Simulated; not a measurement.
# I(V) of Co(0001) / 3 layers graphene / Co(0001), part 2 of 3

How much leaks through the barrier in Co(0001) / 3 layers graphene / Co(0001)?

unnamed code; plane-wave DFT, PBE+D3(BJ), PAW files, collinear spin; relaxation of a short slab with its lowest layers held; PAW set soft_1 (the session's first sound run).

So far. Step 2 (Relaxation of a short slab): The largest force component on a free atom ends at 0.012 eV/Å, under the tolerance of 0.03, after 7 steps.

## Step 3: The bias sweep

Bulk layers are now laid under and over the relaxed middle, so that the leads repeat exactly. The density is solved on a 9×9 mesh with one point along the slab's normal, since vacuum closes the cell; the transmission takes a finer 24×24 mesh, because tunnelling weighs small parts of the zone. The current is taken at 300 K, and the energy step of 0.036 eV resolves that Fermi function; the density is filled with the wider smearing of 0.1 eV, which the coarser mesh needs. The outer part of each lead acts as a reservoir.

This step: plane-wave DFT, PBE, PAW files, collinear spin; density and current solved under bias between two reservoirs (Landauer), middle relaxed in a short slab, bulk layers laid on; PAW set soft_1.

System of this step: Co(0001) / 3 layers graphene / Co(0001). The cell holds 31 atoms: 25 Co and 6 C. Its edges and angles: a = 2.505 Å, b = 2.505 Å, c = 71.554 Å, α = 90.0°, β = 90.0°, γ = 120.0°. It derives from C and Co. Regions: left lead, 13 atoms (13 Co); barrier, 6 atoms (6 C); right lead, 12 atoms (12 Co). Vacuum lies along c.

input.yaml

```yaml
crystal:
  lattice:
    - [2.5054, 0.0, 0.0]
    - [-1.2527, 2.1697400466, 0.0]
    - [0.0, 0.0, 71.5540704368]
  atoms:
    - { symbol: Co, position: [0.0, 0.0, 0.0978281174], spin: 2.0 }
    - { symbol: Co, position: [0.3333333333, 0.6666666667, 0.1264030117], spin: 2.0 }
    - { symbol: Co, position: [0.0, 0.0, 0.154977906], spin: 2.0 }
    - { symbol: Co, position: [0.3333333333, 0.6666666667, 0.1835528003], spin: 2.0 }
    - { symbol: Co, position: [0.0, 0.0, 0.2121276946], spin: 2.0 }
    - { symbol: Co, position: [0.3333333333, 0.6666666667, 0.2407025889], spin: 2.0 }
    - { symbol: Co, position: [0.0, 0.0, 0.2692774832], spin: 2.0 }
    - { symbol: Co, position: [0.3333333333, 0.6666666667, 0.2978523775], spin: 2.0 }
    - { symbol: Co, position: [0.0, 0.0, 0.3264272718], spin: 2.0 }
    - { symbol: Co, position: [0.3333333333, 0.6666666667, 0.3550021661], spin: 2.0 }
    - { symbol: Co, position: [0.0, 0.0, 0.3835770604], spin: 2.0 }
    - { symbol: Co, position: [0.3333333333, 0.6666666667, 0.4115610211], spin: 2.0 }
    - { symbol: Co, position: [0.0, 0.0, 0.4385175073], spin: 2.0 }
    - { symbol: C, position: [0.0, 0.0, 0.4677837585] }
    - { symbol: C, position: [0.3333333333, 0.6666666667, 0.4675076377] }
    - { symbol: C, position: [0.0, 0.0, 0.5139665258] }
    - { symbol: C, position: [0.6666666667, 0.3333333333, 0.5139687098] }
    - { symbol: C, position: [0.0, 0.0, 0.5602309557] }
    - { symbol: C, position: [0.3333333333, 0.6666666667, 0.5604957688] }
    - { symbol: Co, position: [0.0, 0.0, 0.5895080655], spin: 2.0 }
    - { symbol: Co, position: [0.3333333333, 0.6666666667, 0.6164229396], spin: 2.0 }
    - { symbol: Co, position: [0.0, 0.0, 0.6449978339], spin: 2.0 }
    - { symbol: Co, position: [0.3333333333, 0.6666666667, 0.6735727282], spin: 2.0 }
    - { symbol: Co, position: [0.0, 0.0, 0.7021476225], spin: 2.0 }
    - { symbol: Co, position: [0.3333333333, 0.6666666667, 0.7307225168], spin: 2.0 }
    - { symbol: Co, position: [0.0, 0.0, 0.7592974111], spin: 2.0 }
    - { symbol: Co, position: [0.3333333333, 0.6666666667, 0.7878723054], spin: 2.0 }
    - { symbol: Co, position: [0.0, 0.0, 0.8164471997], spin: 2.0 }
    - { symbol: Co, position: [0.3333333333, 0.6666666667, 0.845022094], spin: 2.0 }
    - { symbol: Co, position: [0.0, 0.0, 0.8735969883], spin: 2.0 }
    - { symbol: Co, position: [0.3333333333, 0.6666666667, 0.9021718826], spin: 2.0 }
magnetization:
  spin_polarized: true
kpoints:
  mp_grid: { grid: [9, 9, 1] }
hamiltonian:
  xc: pbe
  pseudopotentials: { kind: paw, paw: { folder: soft_1 } }
scf:
  occupations: { method: fermi_dirac, width: 0.1 }
  max_iter: 80
output:
  current_voltage:
    leads: [[4, 6], [25, 27]]
    bias: [0.25, 0.5, 1.0]
    kmesh: [24, 24]
    de: 0.036
    electrode_ends: [12, 19]
  write_potential: true
  write_density: true
  volumetric_format: npy
  elf: true
```

Started as:

```
$ dft run input.yaml --threads 4 --pin off --max-ram 15360MiB --backend cpu --events-out ev --progress --plain --runs-dir out
```

Numbers of over 12 decimals in the logs are rounded to 6 here.

The program printed:

```text
[...]
Crystal: 31 atoms, lattice volume = 388.973 Å³
Basis set: ecut = 420 eV, 7565 PW (Γ)
Bands: 300, of which v1, the nominal top of the filled ones, is band 225 counted from 1 (224 counted from 0)
Symmetry: 6 space group operations
[...]
k-points: 12 of 81 (time reversal used)
[...]
Starting moments: Σ|m| = 50 μB on 25 of 31 sites
[...]
SCF iter   1: F=—  HF=-129649.789483 eV  |F-HF|=—  |Δ(HF+E_count)|=         —  Δρ=5.34e-2 (↑3.91e-2 ↓5.34e-2)  dr2=4.97e1  dr2_m=1.02e0  M=43.830 μB ∫|m|=45.729 μB  β_m=0.30  ethr=3.10e-3  ⟨swp⟩=6.4  Hψ=28160  notcnv=0  defer=348
[...]
SCF iter  17: F=-129656.845871 eV  HF=-129656.845871 eV  |F-HF|=5.29e-8  |Δ(HF+E_count)|=   9.31e-9  Δρ=1.85e-6 (↑1.29e-6 ↓1.85e-6)  dr2=5.73e-8  dr2_m=2.12e-9  M=39.424 μB ∫|m|=43.947 μB  ethr=2.23e-11  ⟨swp⟩=11.5  Hψ=36617  notcnv=0
SCF 1 converged in 17 iterations: F = -129656.845871 eV  dr2 = 5.73e-8
[...]
bias +0 V, iteration  1: dr2 1.54e-1 eV, mean Fermi level 13.3231 eV
bias +0 V, iteration  2: dr2 6.53e-2 eV, mean Fermi level 13.3243 eV
bias +0 V, iteration  3: dr2 6.85e-3 eV, mean Fermi level 13.3223 eV
bias +0 V, iteration  4: dr2 2.80e-3 eV, mean Fermi level 13.3280 eV
bias +0 V, iteration  5: dr2 1.52e-3 eV, mean Fermi level 13.3242 eV
bias +0 V, iteration  6: dr2 1.69e-4 eV, mean Fermi level 13.3236 eV
bias +0 V, iteration  7: dr2 5.89e-5 eV, mean Fermi level 13.3237 eV
bias +0 V, iteration  8: dr2 3.08e-5 eV, mean Fermi level 13.3248 eV
bias +0 V, iteration  9: dr2 1.09e-5 eV, mean Fermi level 13.3250 eV
bias +0 V, iteration 10: dr2 3.31e-6 eV, mean Fermi level 13.3249 eV
bias +0 V, iteration 11: dr2 2.52e-6 eV, mean Fermi level 13.3249 eV
bias +0 V, iteration 12: dr2 8.79e-7 eV, mean Fermi level 13.3249 eV
bias +0 V, iteration 13: dr2 8.87e-8 eV, mean Fermi level 13.3249 eV
bias +0.25 V, iteration  1: dr2 3.60e2 eV, mean Fermi level 13.3184 eV
bias +0.25 V, iteration  2: dr2 1.26e2 eV, mean Fermi level 13.3234 eV
bias +0.25 V, iteration  3: dr2 3.50e-1 eV, mean Fermi level 13.3231 eV
bias +0.25 V, iteration  4: dr2 9.95e-2 eV, mean Fermi level 13.3220 eV
bias +0.25 V, iteration  5: dr2 4.92e-2 eV, mean Fermi level 13.3282 eV
bias +0.25 V, iteration  6: dr2 2.92e-2 eV, mean Fermi level 13.3240 eV
bias +0.25 V, iteration  7: dr2 8.32e-3 eV, mean Fermi level 13.3248 eV
bias +0.25 V, iteration  8: dr2 7.95e-3 eV, mean Fermi level 13.3238 eV
bias +0.25 V, iteration  9: dr2 3.44e-3 eV, mean Fermi level 13.3240 eV
bias +0.25 V, iteration 10: dr2 2.39e-3 eV, mean Fermi level 13.3236 eV
bias +0.25 V, iteration 11: dr2 2.03e-4 eV, mean Fermi level 13.3238 eV
bias +0.25 V, iteration 12: dr2 1.07e-5 eV, mean Fermi level 13.3238 eV
bias +0.25 V, iteration 13: dr2 4.25e-6 eV, mean Fermi level 13.3238 eV
bias +0.25 V, iteration 14: dr2 4.46e-6 eV, mean Fermi level 13.3237 eV
bias +0.25 V, iteration 15: dr2 1.83e-6 eV, mean Fermi level 13.3238 eV
bias +0.25 V, iteration 16: dr2 1.40e-6 eV, mean Fermi level 13.3237 eV
bias +0.25 V, iteration 17: dr2 3.94e-7 eV, mean Fermi level 13.3238 eV
bias +0.25 V, iteration 18: dr2 2.27e-7 eV, mean Fermi level 13.3238 eV
bias +0.25 V, iteration 19: dr2 2.24e-8 eV, mean Fermi level 13.3238 eV
bias +0.5 V, iteration  1: dr2 3.03e-3 eV, mean Fermi level 13.3228 eV
bias +0.5 V, iteration  2: dr2 1.11e-4 eV, mean Fermi level 13.3247 eV
bias +0.5 V, iteration  3: dr2 3.73e-5 eV, mean Fermi level 13.3244 eV
bias +0.5 V, iteration  4: dr2 1.46e-5 eV, mean Fermi level 13.3245 eV
bias +0.5 V, iteration  5: dr2 1.09e-5 eV, mean Fermi level 13.3245 eV
bias +0.5 V, iteration  6: dr2 7.59e-6 eV, mean Fermi level 13.3246 eV
bias +0.5 V, iteration  7: dr2 1.26e-6 eV, mean Fermi level 13.3244 eV
bias +0.5 V, iteration  8: dr2 1.93e-7 eV, mean Fermi level 13.3245 eV
[...]
bias +1 V, iteration  2: dr2 5.71e-4 eV, mean Fermi level 13.3257 eV
bias +1 V, iteration  3: dr2 1.30e-4 eV, mean Fermi level 13.3255 eV
bias +1 V, iteration  4: dr2 1.21e-4 eV, mean Fermi level 13.3255 eV
bias +1 V, iteration  5: dr2 5.24e-5 eV, mean Fermi level 13.3261 eV
bias +1 V, iteration  6: dr2 4.03e-5 eV, mean Fermi level 13.3256 eV
bias +1 V, iteration  7: dr2 1.76e-5 eV, mean Fermi level 13.3257 eV
bias +1 V, iteration  8: dr2 1.88e-6 eV, mean Fermi level 13.3257 eV
bias +1 V, iteration  9: dr2 2.79e-7 eV, mean Fermi level 13.3257 eV
bias +1 V, iteration 10: dr2 9.71e-7 eV, mean Fermi level 13.3257 eV
bias +1 V, iteration 11: dr2 2.13e-7 eV, mean Fermi level 13.3257 eV
bias +1 V, iteration 12: dr2 1.44e-7 eV, mean Fermi level 13.3257 eV
bias +1 V, iteration 13: dr2 3.21e-8 eV, mean Fermi level 13.3257 eV
transmission: 540 of 5368 steps passed
transmission: 1076 of 5368 steps passed
[...]
transmission: 5368 of 5368 steps passed
[...]
SCF converged after 17 iterations
Magnetization: 39.4244 μB (244.2122 up, 204.7878 down)
Absolute magnetization: 43.9961 μB (∫|ρ↑−ρ↓|, with the PAW one-centre terms)
[...]
Per-site moments (μB) at R_I (Å): [(1.770620, 1.033141), (1.689101, 1.033141), (1.650322, 1.033141), (1.658918, 1.033141), (1.654919, 1.033141), (1.652384, 1.033141), (1.656494, 1.033141), (1.659944, 1.033141), (1.653996, 1.033141), (1.660777, 1.033141), (1.643104, 1.018951), (1.619538, 0.994526), (1.520865, 0.863824), (-0.031637, 0.596734), (0.032185, 0.596734), (-0.0022887, 0.596679), (0.000772422, 0.596679), (-0.0 [...]
Free energy (F): -129656.845871 eV
[...]
Internal energy: -129656.030093 eV  (E = F + TS)
E sigma→0 (E₀):  -129656.437982 eV
Entropy (-TS):   -0.815778 eV (-26.315 meV/atom)
Fermi energy:    13.320517 eV
[...]
--- Band table (eV; the first three rows and the last of 24) ---
  k-point 0 ↑: bands = [... 221 lower, 11.7679, 11.8757, 11.8757, 11.9177, 11.9239, 11.9239, 12.0195, 12.0195, ... 71 higher]
  k-point 1 ↑: bands = [... 221 lower, 11.5696, 11.6642, 11.6852, 11.6900, 11.7247, 11.7923, 11.8319, 11.8378, ... 71 higher]
  k-point 2 ↑: bands = [... 221 lower, 11.7090, 11.7145, 11.7363, 11.7666, 11.7913, 11.8704, 11.8907, 11.9101, ... 71 higher]
  k-point 11 ↓: bands = [... 221 lower, 14.2228, 14.2258, 14.2461, 14.2509, 14.2629, 14.2713, 14.2760, 14.2779, ... 71 higher]
--- Current–voltage curve ---
  leads      : [4, 6] from 7.00 to 27.45 and [25, 27] from 44.11 to 64.55 Å, reservoirs outside 20.01 and 51.54
  electrodes : end at 31.38 and 42.18 Å
  density    : 323 bands, filled at a thermal energy of 1.000e-1 eV; current at 300 K
  bias (V)   current (A)   every other point   every other energy   edges, levels   drop (V)   electrons moved   misfit (meV)   iterations
        +0      0.0000e0            0.0000e0             0.0000e0        0.0000e0     +0.000            0.00e0           21.4   13
     +0.25     8.3445e-9           8.1283e-9            8.3146e-9       4.6496e-9     +0.250           1.94e-3           21.5   19
      +0.5     1.7983e-8           1.5240e-8            1.7884e-8       1.5673e-9     +0.499           3.93e-3           21.6   10
        +1     4.7762e-8           3.3391e-8            4.7862e-8       3.9170e-9     +0.998           7.90e-3           21.8   13
  At 0 V the conductance is 3.3756e-8 S, 6.2096e11 S/m².
  At 0.25 V, more electrons lie in bound states, which couple to no lead and are filled by their side, than have moved since 0 V: before a thin film that holds them the field can be low. See output.current_voltage.electrode_ends.
```

It took 46 min on 4 threads of Arm Neoverse V1, shared host; peak memory 5 GiB.

Numbers from this step:

```yaml
free_energy: -129656.8459 eV
energy_at_zero_smearing: -129656.4380 eV
fermi_energy: 13.32 eV
magnetization: 39.42 μB
absolute_magnetization: 44.00 μB
conductance_at_0_v: 6.21e11 S/m²
conductance_at_0_v_per_cell: 4.36e-4 G₀
current_at_0p25_v: 8.34e-9 A
voltage_drop_at_0p25_v: 0.2495 V
current_at_0p5_v: 1.80e-8 A
voltage_drop_at_0p5_v: 0.4990 V
current_at_1_v: 4.78e-8 A
voltage_drop_at_1_v: 0.9980 V
cell_area: 5.436 Å²
i_v_at_the_lowest_positive_bias_per_cell: 4.31e-4 G₀
```

Cell area 5.436 Å². The current through one cell by bias:

```csv
bias (V),I (nA),current ampere up (nA),current_ampere down (nA)
0.000,0,0,0
0.250,8.34,4.46,3.89
0.500,18.0,8.57,9.41
1.000,47.8,19.1,28.6
```

Curves for up to five of the biases; the window between the two Fermi levels is ±V/2. The transmission per spin, zone mean, spin up by energy, zero at the mean Fermi level; read off at these points:

```csv
energy (eV),0 V,0.25 V,0.5 V,1 V
-0.792,-,-,-,3.4e-4
-0.720,-,-,-,4.0e-4
-0.648,-,-,-,4.0e-4
-0.612,-,-,-,3.8e-4
-0.540,-,-,7.4e-4,3.9e-4
-0.468,-,-,4.3e-4,4.3e-4
-0.396,-,4.4e-4,6.3e-4,4.6e-4
-0.360,-,4.4e-4,4.4e-4,4.9e-4
-0.288,5.1e-4,4.4e-4,4.3e-4,5.4e-4
-0.216,4.9e-4,5.0e-4,4.2e-4,5.9e-4
-0.180,5.1e-4,4.7e-4,4.2e-4,5.9e-4
-0.144,4.9e-4,4.7e-4,4.9e-4,9.6e-4
-0.108,4.9e-4,4.7e-4,4.7e-4,8.3e-4
-0.036,4.7e-4,4.8e-4,4.5e-4,4.1e-4
0.000,4.7e-4,4.6e-4,4.4e-4,4.0e-4
0.036,4.6e-4,4.5e-4,4.4e-4,3.8e-4
0.108,4.5e-4,4.5e-4,4.4e-4,4.0e-4
0.144,4.4e-4,4.4e-4,4.4e-4,4.3e-4
0.216,4.3e-4,4.3e-4,4.3e-4,4.2e-4
0.288,5.0e-4,4.3e-4,4.3e-4,4.1e-4
0.360,-,4.7e-4,4.2e-4,4.2e-4
0.396,-,4.7e-4,4.2e-4,4.2e-4
0.468,-,-,4.1e-4,4.2e-4
0.540,-,-,4.3e-4,4.2e-4
0.612,-,-,-,4.1e-4
0.648,-,-,-,4.1e-4
0.720,-,-,-,4.1e-4
0.792,-,-,-,4.7e-4
```

Curves for up to five of the biases; the window between the two Fermi levels is ±V/2. The transmission per spin, zone mean, spin down by energy, zero at the mean Fermi level; read off at these points:

```csv
energy (eV),0 V,0.25 V,0.5 V,1 V
-0.792,-,-,-,1.3e-4
-0.684,-,-,-,5.7e-5
-0.576,-,-,-,1.2e-4
-0.468,-,-,3.0e-4,1.3e-4
-0.324,-,5.7e-4,6.1e-4,2.8e-4
-0.252,0.00108,3.5e-4,3.7e-4,2.4e-4
-0.216,6.5e-4,5.0e-4,2.9e-4,2.6e-4
-0.180,0.00187,2.7e-4,3.3e-4,2.8e-4
-0.108,5.1e-4,3.1e-4,3.9e-4,2.2e-4
-0.072,0.00137,4.0e-4,3.3e-4,2.7e-4
0.000,3.0e-4,4.3e-4,3.4e-4,2.4e-4
0.108,5.5e-4,3.2e-4,2.7e-4,2.0e-4
0.144,7.6e-4,3.2e-4,2.8e-4,6.4e-4
0.216,6.9e-4,3.7e-4,4.7e-4,1.8e-4
0.324,-,0.00745,3.9e-4,4.5e-4
0.468,-,-,2.8e-4,0.00177
0.576,-,-,-,7.1e-4
0.684,-,-,-,8.8e-4
0.792,-,-,-,9.0e-4
```

Open channels of the leads at 0 V, zone mean against energy, zero at the Fermi level:

```csv
energy (eV),channels left up,channels_left down,channels right up,channels_right down
-0.288,0.533,1.23,0.533,1.23
-0.252,0.531,1.26,0.531,1.26
-0.216,0.531,1.29,0.531,1.27
-0.180,0.594,1.24,0.573,1.27
-0.144,0.562,1.27,0.562,1.29
-0.108,0.583,1.28,0.583,1.28
-0.072,0.583,1.24,0.583,1.24
-0.036,0.583,1.32,0.583,1.30
0.000,0.583,1.28,0.583,1.28
0.036,0.583,1.32,0.583,1.32
0.072,0.573,1.28,0.573,1.28
0.108,0.573,1.31,0.573,1.31
0.144,0.562,1.31,0.562,1.31
0.180,0.542,1.26,0.542,1.26
0.216,0.562,1.22,0.562,1.22
0.252,0.604,1.24,0.604,1.24
0.288,0.604,1.20,0.604,1.20
```

The Hartree potential energy less that at 0 V, planar mean by z:

```csv
z (Å),0.25 V (eV),0.5 V (eV),1 V (eV)
0.0,-6.0e-4,6.0e-4,-0.0014
2.5,0.0584,0.119,0.238
5.0,0.114,0.230,0.461
7.5,0.124,0.249,0.500
10.0,0.124,0.250,0.501
12.5,0.124,0.250,0.501
15.0,0.124,0.250,0.501
17.5,0.124,0.249,0.500
20.0,0.124,0.249,0.500
22.5,0.124,0.249,0.501
25.0,0.124,0.250,0.501
27.5,0.124,0.249,0.501
30.0,0.123,0.247,0.496
32.5,0.115,0.233,0.469
35.0,0.0378,0.0627,0.122
37.5,-0.0533,-0.140,-0.304
40.0,-0.117,-0.237,-0.473
42.5,-0.126,-0.250,-0.499
45.0,-0.126,-0.250,-0.498
47.5,-0.126,-0.250,-0.499
50.0,-0.126,-0.250,-0.499
52.5,-0.126,-0.249,-0.497
55.0,-0.126,-0.249,-0.497
57.5,-0.126,-0.251,-0.499
60.0,-0.126,-0.251,-0.499
62.5,-0.126,-0.251,-0.499
65.0,-0.127,-0.251,-0.501
67.5,-0.0955,-0.189,-0.386
70.0,-0.0372,-0.0727,-0.150
```

Spin density in the ca plane at fractional y = 0.000, with atoms of Co and C within 0.2 Å of it.

Ten even steps from '0' (-0.1 e/Å³) to '9' (5.0 e/Å³), each cell a mean:
```
00000000000000000000000025300000000262000000
00000000000000000000000001000000000010000000
00000000000000000000000000000000000000000000
00000000000000000000000000000000000000000000
00000000000000000000000000000000000000000000
00000000000000000000000000000000000000000000
00000000000000000000000013200000000131000000
00000000000000000000000039400000000494000000
```
Columns run along c (16.0 Å, from fractional 0.46 to 0.69 of the cell), rows up along a (2.5 Å). Atoms in or near the plane, at fractional coordinates: C at (0.47, 0.00), C at (0.51, 0.00), C at (0.56, 0.00), Co at (0.59, 0.00), Co at (0.64, 0.00).

ELF in the ca plane at fractional y = 0.000, with atoms of Co and C within 0.2 Å of it. It is the smooth field of the valence electrons, not physical close to the nuclei.

Ten even steps from '0' (0.02) to '9' (0.80), each cell a mean:
```
63585004763576103773484257522333422575223333
88984003799985102799873134323222232343232222
79963002589974001589862122222222222222222222
56652001466653001367642222332222123323321222
68762002578763001478752122232222123222322222
89984003699984102699973123223222232232232222
75785004775686103786684246523322322464223223
40376104750276103760284269722444423696324434
```
Columns run along c (16.0 Å, from fractional 0.46 to 0.69 of the cell), rows up along a (2.5 Å). Atoms in or near the plane, at fractional coordinates: C at (0.47, 0.00), C at (0.51, 0.00), C at (0.56, 0.00), Co at (0.59, 0.00), Co at (0.64, 0.00).

ELF of down spins in the ca plane at fractional y = 0.000, with atoms of Co and C within 0.2 Å of it. It is the smooth field of the valence electrons, not physical close to the nuclei.

Ten even steps from '0' (0.02) to '9' (0.80), each cell a mean:
```
63586104763586103873484258623444532586235444
88985003799985102799873134324322332343233223
79963002589974001589862122233222233222332221
56652001466653000367642233342122134333431221
68852002578763001478752222233122133222331221
89984003799985102699973123224222242232243222
75785004775686103786684146523433432465234334
50386104750276103861285269722545532697235545
```
Columns run along c (16.0 Å, from fractional 0.46 to 0.69 of the cell), rows up along a (2.5 Å). Atoms in or near the plane, at fractional coordinates: C at (0.47, 0.00), C at (0.51, 0.00), C at (0.56, 0.00), Co at (0.59, 0.00), Co at (0.64, 0.00).

The biased cycles converged, and the potential of a lead differs from one period to the next by at most 22 meV, within some hundredths of an eV as wanted.

By hand: at 1 V the transmission averages 5.2e-4 per spin between −V/2 and V/2, so I ≈ G0 T V = 7.748×10⁻⁵ S × 5.2e-4 × 1 V = 4.1e-8 A, against 4.8e-8 A from the program's sum. The plain mean is rough: it gives the window sharp edges and knows nothing of levels between the steps.

## Step 4: Slope of the curve

This step: plane-wave DFT, PBE, PAW files, collinear spin; density and current solved under bias between two reservoirs (Landauer), differences of the sweep; PAW set soft_1.

dI/dV by differences against bias:

```csv
bias (V),dI/dV by differences (G0 a cell)
0.125,4.3e-4
0.375,5.0e-4
0.750,7.7e-4
```

(Part 2 of 3 ends here.)

[Logs are printed without paths, hosts, clocks, repeated set-up lines and the standing remarks that a program may print on its own settings, such as how far it seeks lower states.]

[Hosts, paths, dates, database ids (printed as entryN), source tags and the programs' standing remarks are cut or masked in the printed files.]
